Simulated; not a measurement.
# Changing one interface of CoSi2/GaP/CoSi2, part 2 of 3

What does a monolayer at the interface do to tunnelling in CoSi2/GaP/CoSi2? Both electrodes are CoSi2 fluorite(111) turned by 180 degrees (type B); the barrier is GaP zinc blende(111) (whole bilayers). In the first transport cell, after relaxation, the nearest pair of electrode and barrier is Si–P at 2.30 Å, along the normal, at the lower face and Si–Ga at 2.51 Å, along the normal, at the upper one. Added layers are forced onto the same net, whatever their own spacing. All share a net of side 3.843 Å, which strains the lower electrode by +1.4 % and the barrier by -1.4 %, against typed lattice constants near PBE's. The first steps treat the bulk electrodes alone.

PBE DFT, plane waves, PAW files (the session's first sound run).

So far, transmission at the Fermi level (a spin, zone mean): step 4 (T(E) of the junction, inserted clean, atomic planes in the barrier 6) 0.0423; step 5 (conductance, inserted clean, atomic planes in the barrier 6) 0.0458.

### 7. Transmission over a wide range of energy, inserted 1 monolayer of Zn at the left face, gap between the electrodes 13.68 Å

This step: PBE DFT, plane waves, PAW files; ballistic transmission by layer matching between semi-infinite leads.

System of this step: CoSi2/1 monolayer of Zn/GaP/CoSi2. The cell holds 59 atoms: 18 Co, 34 Si, 1 Zn, 3 P and 3 Ga. Cell: a = 3.843 Å, b = 3.843 Å, c = 78.045 Å, α = 90.0°, β = 90.0°, γ = 120.0°. Regions: left electrode, 26 atoms (9 Co and 17 Si); barrier, 7 atoms (1 Zn, 3 P and 3 Ga); right electrode, 26 atoms (17 Si and 9 Co). Vacuum lies along c.

A wide window again for the changed junction, to set beside the clean one.

input.yaml

```yaml
crystal:
  lattice:
    - [3.843, 0.0, 0.0]
    - [-1.9215, 3.3281356267, 0.0]
    - [0.0, 0.0, 78.0445740907]
  atoms:
    - { symbol: Co, position: [0.33333333, 0.66666667, 0.0896923339] }
    - { symbol: Si, position: [0.0, 0.0, 0.0992371628] }
    - { symbol: Si, position: [0.33333333, 0.66666667, 0.1194082371] }
    - { symbol: Co, position: [0.0, 0.0, 0.1289530659] }
    - { symbol: Si, position: [0.66666667, 0.33333333, 0.1384978948] }
    - { symbol: Si, position: [0.0, 0.0, 0.1586689691] }
    - { symbol: Co, position: [0.66666667, 0.33333333, 0.168213798] }
    - { symbol: Si, position: [0.33333333, 0.66666667, 0.1777586268] }
[... 47 atom lines left out ...]
    - { symbol: Co, position: [0.0, 0.0, 0.8710469341] }
    - { symbol: Si, position: [0.66666667, 0.33333333, 0.8805917629] }
    - { symbol: Si, position: [0.0, 0.0, 0.9007628372] }
    - { symbol: Co, position: [0.66666667, 0.33333333, 0.9103076661] }
kpoints:
  mp_grid: { grid: [8, 8, 1] }
scf:
  occupations: { method: fermi_dirac, width: 0.1 }
  max_iter: 150
hamiltonian:
  xc: pbe
output:
  transmission:
    kmesh: [12, 12]
    e_range: [-4, 2]
    de: 0.1
    leads: [[11, 14], [45, 48]]
  dos: { projected: true, e_range: [-6, 5], de: 0.05 }
  write_potential: true
  write_density: true
  volumetric_format: npy
  elf: true
```

The run is started by

```console
$ dft run input.yaml --threads 8 --pin off --max-ram 24576MiB --backend cpu --events-out ev --progress --plain --runs-dir out
```

Elapsed: 7.8 min, on 8 threads of Arm Neoverse N1, shared host; peak memory 11 GiB; 58 min of CPU time.

This step gave:

```
free energy                                         : -130845.0528 eV
Fermi energy                                        : 8.866 eV
transmission at the Fermi level (a spin, zone mean) : 0.01701
channels of the lower lead                          : 1.271
channels of the upper lead                          : 1.271
potential step in the lower lead                    : 3.3 meV
potential step in the upper lead                    : 3.1 meV
```

One spin. The transmission, zone mean by energy, zero at the Fermi level:

```tsv
energy (eV)	transmission, zone mean
-4.00	0.247
-3.80	0.309
-3.60	0.361
-3.40	0.242
-3.20	0.182
-3.00	0.197
-2.90	0.301
-2.80	0.294
-2.60	0.163
-2.50	0.319
-2.30	0.189
-2.10	0.172
-1.90	0.358
-1.70	0.255
-1.60	0.377
-1.50	0.357
-1.30	0.212
-1.10	0.152
-0.90	0.0834
-0.70	0.0412
-0.50	0.0245
-0.30	0.0223
-0.10	0.0166
0.00	0.0170
0.10	0.0163
0.30	0.0152
0.60	0.0129
0.80	0.0148
1.00	0.0138
1.20	0.0503
1.40	0.0459
1.60	0.0504
1.80	0.0754
2.00	0.0912
```

One spin. The open channels, zone mean by energy, zero at the Fermi level:

```tsv
energy (eV)	lower lead	upper lead
-4.00	2.5	2.5
-3.70	2.18	2.18
-3.40	1.52	1.52
-3.10	1.40	1.40
-2.90	1.52	1.52
-2.60	1.19	1.19
-2.30	1.35	1.35
-2.00	1.55	1.55
-1.70	1.75	1.75
-1.40	1.24	1.24
-1.10	1.67	1.67
-0.90	1.63	1.63
-0.60	1.94	1.94
-0.30	1.62	1.62
0.00	1.27	1.27
0.30	1.06	1.06
0.60	0.903	0.903
0.90	0.639	0.639
1.10	0.597	0.597
1.40	0.514	0.514
1.70	0.840	0.840
2.00	1.26	1.26
```

Transmission over k1 and k2. At 0.0000 eV from the Fermi level.

Ten even steps from '_' (0.000) to '@' (0.103):
```
__@@..____..@@__________
==..__________..==______
______..::::..__________
==____::--::--::____==__
__..__::::----::::__..__
__@@__..----**----..__@@
____..__::::----::::__..
==__==____::--::--::____
____________..::::..____
==______==..__________..
____________@@..____..@@
____==__==______==__==__
```
Columns: k1 (b1) from -0.5 to 0.417; rows upwards: k2 (b2) from -0.5 to 0.417.

Open channels of the lower lead over k1 and k2. At 0.0000 eV from the Fermi level.

Values, 12 rows by 12 columns:
```
0.00 1.00 1.00 1.00 1.00 1.00 1.00 0.00 0.00 0.00 0.00 0.00
1.00 1.00 2.00 2.00 1.00 2.00 2.00 1.00 1.00 0.00 0.00 0.00
1.00 1.00 2.00 2.00 2.00 2.00 2.00 2.00 1.00 1.00 0.00 0.00
1.00 1.00 1.00 2.00 3.00 3.00 3.00 2.00 1.00 1.00 1.00 0.00
0.00 1.00 2.00 2.00 3.00 3.00 3.00 3.00 2.00 2.00 1.00 0.00
0.00 1.00 2.00 2.00 3.00 3.00 3.00 3.00 3.00 2.00 2.00 1.00
0.00 0.00 1.00 2.00 2.00 3.00 3.00 3.00 3.00 2.00 2.00 1.00
1.00 0.00 1.00 1.00 1.00 2.00 3.00 3.00 3.00 2.00 1.00 1.00
1.00 0.00 0.00 1.00 1.00 2.00 2.00 2.00 2.00 2.00 2.00 1.00
1.00 0.00 0.00 0.00 1.00 1.00 2.00 2.00 1.00 2.00 2.00 1.00
0.00 0.00 0.00 0.00 0.00 0.00 1.00 1.00 1.00 1.00 1.00 1.00
0.00 0.00 1.00 1.00 1.00 0.00 0.00 0.00 1.00 1.00 1.00 0.00
```
Columns: k1 (b1) from -0.5 to 0.417; rows upwards: k2 (b2) from -0.5 to 0.417.

Projected DOS an atom over height of the atomic layer and energy from the Fermi level. Layers: Co Si Si Co Si Si Co Si Si Co Si Si Co Si Si Co Si Si Co Si Si Co Si Si Co Si Zn P Ga P Ga P Ga Si Co Si Si Co Si Si Co Si Si Co Si Si Co Si Si Co Si Si Co Si Si Co Si Si Co; projections on atoms miss part of the total, and the computed bands can run out at the top of the range; a column is the mean of 4 neighbouring layers, the last of those left over.

Values in states/eV, 22 rows by 15 columns, each cell a mean:
```
0.22 0.26 0.24 0.22 0.25 0.27 0.18 0.38 0.29 0.24 0.21 0.23 0.26 0.23 0.23
0.35 0.43 0.40 0.37 0.39 0.39 0.26 0.49 0.46 0.36 0.33 0.40 0.40 0.37 0.35
0.29 0.46 0.55 0.55 0.54 0.54 0.34 0.45 0.61 0.59 0.58 0.58 0.55 0.45 0.28
0.38 0.38 0.33 0.33 0.36 0.43 0.39 0.56 0.38 0.31 0.33 0.32 0.33 0.37 0.40
0.44 0.35 0.28 0.23 0.25 0.28 0.33 0.71 0.42 0.28 0.24 0.27 0.31 0.34 0.48
0.63 0.52 0.59 0.61 0.60 0.55 0.37 0.48 0.48 0.58 0.60 0.59 0.55 0.53 0.65
0.42 0.38 0.36 0.39 0.36 0.40 0.27 0.15 0.21 0.35 0.39 0.35 0.37 0.40 0.41
0.35 0.13 0.12 0.13 0.12 0.13 0.12 0.05 0.13 0.15 0.14 0.12 0.12 0.15 0.41
0.35 0.15 0.15 0.17 0.15 0.16 0.15 0.04 0.21 0.19 0.16 0.16 0.15 0.16 0.39
0.46 0.24 0.25 0.29 0.25 0.23 0.25 0.06 0.38 0.29 0.27 0.26 0.25 0.28 0.50
1.02 0.49 0.46 0.58 0.47 0.41 0.47 0.07 0.52 0.40 0.58 0.45 0.46 0.57 1.14
1.88 0.68 0.74 1.05 0.78 0.76 0.55 0.20 0.85 0.62 1.06 0.74 0.74 0.94 2.03
2.03 0.88 0.85 1.49 0.82 0.89 0.73 0.52 1.21 0.83 1.50 0.84 0.84 1.64 1.59
1.60 1.29 1.27 2.35 1.31 1.30 1.55 0.66 1.11 1.32 2.35 1.29 1.28 2.24 0.81
0.83 0.60 0.61 0.97 0.57 0.61 1.04 0.69 0.68 0.68 0.95 0.60 0.62 0.99 0.52
0.91 0.55 0.53 0.74 0.52 0.47 0.75 0.67 0.57 0.52 0.73 0.54 0.51 0.82 0.76
0.73 0.56 0.59 0.73 0.62 0.59 0.69 0.71 0.59 0.59 0.72 0.59 0.59 0.72 0.60
0.75 0.94 0.96 1.09 0.94 0.97 0.73 0.51 0.68 0.93 1.09 0.95 0.96 1.06 0.55
0.36 0.56 0.55 0.57 0.55 0.54 0.45 0.17 0.40 0.60 0.57 0.55 0.56 0.56 0.31
0.24 0.38 0.39 0.36 0.37 0.36 0.34 0.16 0.29 0.38 0.36 0.39 0.38 0.36 0.23
0.19 0.28 0.26 0.23 0.26 0.28 0.28 0.19 0.23 0.29 0.24 0.26 0.26 0.26 0.18
0.18 0.28 0.27 0.25 0.26 0.28 0.28 0.35 0.23 0.28 0.24 0.27 0.27 0.25 0.17
```
Columns: height of the atomic layer (Å) from 8.53 to 70.0 (not evenly spaced); rows upwards: energy from the Fermi level (eV) from -6 to 5.

Electrostatic potential energy in the ca plane at fractional y = 0.333, with atoms of Si and Co and Zn and P and Ga within 0.2 Å of it. With pseudopotentials it is smooth inside the atoms' cores, unlike the true potential.

Values in eV, 6 rows by 16 columns, each cell a mean:
```
  3  10  11   5  -6   7  -6   5   1   0   6  -5   9  12  11  11
-17  11  12  -9 -42  -2 -42 -12 -20 -22 -12 -42   6  12  12  12
-12  11  11  -5 -34   1 -35  -7 -16 -17  -8 -35   7  12  12  12
  6  10  10   7   3   9   3   8   6   6   9   4  10  12  10  10
  6   6   7   6  10   8   7   7  11  12  12   9   7  11   6   6
  7   7   7   7  10   8   7   8  10  11  12   9   8  11   7   7
```
Columns run along c (16.0 Å, from fractional 0.32 to 0.53 of the cell; values clipped at the 3rd and 97th percentile), rows up along a (3.8 Å). Atoms in or near the plane, at fractional coordinates: Si at (0.37, 0.67), Co at (0.40, 0.67), Zn at (0.43, 0.67), P at (0.46, 0.67).

Valence density in the ca plane at fractional y = 0.333, with atoms of Si and Co and Zn and P and Ga within 0.2 Å of it. It is the smooth field of the valence electrons, not physical close to the nuclei.

Values in e/Å³, 6 rows by 16 columns, each cell a mean:
```
 0  0  0  0  1  0  0  0  0  1  0  0  0  0  0  0
 0  0  0  1 17  2  6  8  1  0  0  0  0  0  0  0
 0  0  0  0 10  1  4  4  1  1  0  0  0  0  0  0
 0  0  0  0  1  0  0  0  0  0  0  0  0  0  0  0
 0  0  0  0  0  0  0  0  0  0  0  0  0  0  0  0
 0  0  0  0  0  0  0  0  0  0  0  0  0  0  0  0
```
Columns run along c (16.0 Å, from fractional 0.35 to 0.55 of the cell), rows up along a (3.8 Å). Atoms in or near the plane, at fractional coordinates: Si at (0.37, 0.67), Co at (0.40, 0.67), Zn at (0.43, 0.67), P at (0.46, 0.67).

ELF in the ca plane at fractional y = 0.333, with atoms of Si and Co and Zn and P and Ga within 0.2 Å of it. It is the smooth field of the valence electrons, not physical close to the nuclei.

Ten even steps from '0' (0.00) to '9' (0.94), each cell a mean:
```
76542223456765543222343211235788864111344431
66421001366545642342232111248866885100011110
24310001343325742896222000148710475200000000
24310001243325743896222000149700375200000000
56420001366435642353232100148855885100011100
76532123467765543222343212236788874101234321
44554445554544445555554321123466643113567642
33566666543333345666554311000123322234788643
33566666543333335666554311000123222235788653
44555455544443345555554321112356542223577643
```
Columns run along c (16.0 Å, from fractional 0.32 to 0.53 of the cell), rows up along a (3.8 Å). Atoms in or near the plane, at fractional coordinates: Si at (0.37, 0.67), Co at (0.40, 0.67), Zn at (0.43, 0.67), P at (0.46, 0.67).

At the Fermi level the transmission is 0.017, as a zone mean for one spin on this coarse mesh. In the worse lead the potential repeats within 3.3 meV, which the program lets pass.

### 8. Conductance, inserted 1 monolayer of Zn at the left face, gap between the electrodes 13.68 Å

The conductance of the changed junction, on the mesh and energies of the first conductance run.

input.yaml: that of step 7 with these lines changed.

```diff
@@ -74,10 +74,5 @@
   transmission:
-    kmesh: [12, 12]
-    e_range: [-4, 2]
-    de: 0.1
+    kmesh: [24, 24]
+    e_range: [-0.26, 0.27]
+    de: 0.0375
     leads: [[11, 14], [45, 48]]
-  dos: { projected: true, e_range: [-6, 5], de: 0.05 }
-  write_potential: true
-  write_density: true
-  volumetric_format: npy
-  elf: true
```

Elapsed: 8.4 min, on 8 threads; peak memory 11 GiB.

This step gave:

```yaml
transmission_at_the_fermi_level_a_spin_zone_mean: 0.01750
channels_of_the_lower_lead: 1.370
channels_of_the_upper_lead: 1.370
ballistic_conductance_of_the_lower_lead: 8.08e14 S/m²
junction_conductance: 1.05e13 S/m²
error_estimates_by_source_in_the_log_s_order: 0.1, 1.3, 18.3, 2.8, 0.7 %
resistance_area_product_beyond_the_leads: 0.09375 Ω um²
```

One spin. The transmission, zone mean by energy, zero at the Fermi level:

```tsv
energy (eV)	transmission, zone mean
-0.260	0.0256
-0.223	0.0216
-0.185	0.0201
-0.147	0.0200
-0.110	0.0188
-0.072	0.0177
-0.035	0.0178
0.003	0.0175
0.040	0.0168
0.077	0.0163
0.115	0.0163
0.152	0.0162
0.190	0.0161
0.228	0.0159
0.265	0.0161
```

One spin. The open channels, zone mean, lower lead = upper lead by energy, zero at the Fermi level:

```tsv
energy (eV)	open channels, zone mean, lower lead = upper lead
-0.260	1.62
-0.223	1.57
-0.185	1.47
-0.147	1.45
-0.110	1.42
-0.072	1.39
-0.035	1.35
0.003	1.37
0.040	1.26
0.077	1.23
0.115	1.21
0.152	1.20
0.190	1.20
0.228	1.17
0.265	1.12
```

Transmission over k1 and k2. At 0.0025 eV from the Fermi level.

Ten even steps from '0' (0.000) to '9' (0.101):
```
001930000391000001001000
019610000016910000000000
496100000000169400000000
431000000000001341000001
000001102201100000000000
000001112221110000000000
000000144334410000001001
400002243323342200004000
430002233222233220003400
091000232233322320001900
016001143234432341100610
009101143234643234110190
001600114323443234110061
000910002322333223200019
400430002233222233220003
400040000224332334220000
010010000001443344100000
000000000001112221110000
000000000000110220110000
410000014310000000000013
400000000496100000000169
000000000001961000001691
000010010000019300003910
000440004400000440004400
```
Columns: k1 (b1) from -0.5 to 0.458; rows upwards: k2 (b2) from -0.5 to 0.458.

G = 1.1e13 S/m² (1/G = 0.0950 Ω µm²), 0.38 times the clean junction. The largest error estimate is 18 %, from the mesh across the current. In the worse lead the potential repeats within 3.3 meV, which the program lets pass.

### 9. Relaxing the interfaces, 15 atoms, inserted 1 monolayer of Ti at the left face

This step: PBE DFT, plane waves, PAW files.

System of this step: CoSi2/1 monolayer of Ti/GaP/CoSi2. The cell holds 15 atoms: 6 Si, 2 Co, 1 Ti, 3 P and 3 Ga. Its edges and angles: a = 3.843 Å, b = 3.843 Å, c = 36.096 Å, α = 90.0°, β = 90.0°, γ = 120.0°. Vacuum lies along c.

input.yaml

```yaml
crystal:
  lattice:
    - [3.843, 0.0, 0.0]
    - [-1.9215, 3.3281356267, 0.0]
    - [0.0, 0.0, 36.0963363888]
  atoms:
    - { symbol: Si, position: [0.66666667, 0.33333333, 0.2216291402] }
    - { symbol: Si, position: [0.0, 0.0, 0.2640760823] }
    - { symbol: Co, position: [0.66666667, 0.33333333, 0.2852995534] }
    - { symbol: Si, position: [0.33333333, 0.66666667, 0.3065230244] }
    - { symbol: Ti, position: [0.66666667, 0.33333333, 0.352000197] }
    - { symbol: P, position: [0.66666667, 0.33333333, 0.4273541047] }
    - { symbol: Ga, position: [0.0, 0.0, 0.4495972382] }
    - { symbol: P, position: [0.0, 0.0, 0.5163266388] }
    - { symbol: Ga, position: [0.33333333, 0.66666667, 0.5385697723] }
    - { symbol: P, position: [0.33333333, 0.66666667, 0.6052991728] }
    - { symbol: Ga, position: [0.66666667, 0.33333333, 0.6275423064] }
    - { symbol: Si, position: [0.66666667, 0.33333333, 0.6934769756] }
    - { symbol: Co, position: [0.33333333, 0.66666667, 0.7147004466] }
    - { symbol: Si, position: [0.0, 0.0, 0.7359239177] }
    - { symbol: Si, position: [0.33333333, 0.66666667, 0.7783708598] }
kpoints:
  mp_grid: { grid: [8, 8, 1] }
scf:
  occupations: { method: fermi_dirac, width: 0.1 }
  max_iter: 150
hamiltonian:
  xc: pbe
efield:
  axis: 3
  dipole_correction: true
relax:
  f_tol: 0.04
  max_steps: 60
output:
  forces: true
```

Wall time 36 s (8 threads); peak memory 1.7 GiB.

(Continued in part 3 of 3.)

[Logs are printed without paths, hosts, clocks, repeated set-up lines and the standing remarks that a program may print on its own settings, such as how far it seeks lower states.]

[Hosts, paths, dates, database ids (printed as entryN), source tags and the programs' standing remarks are cut or masked in the printed files.]
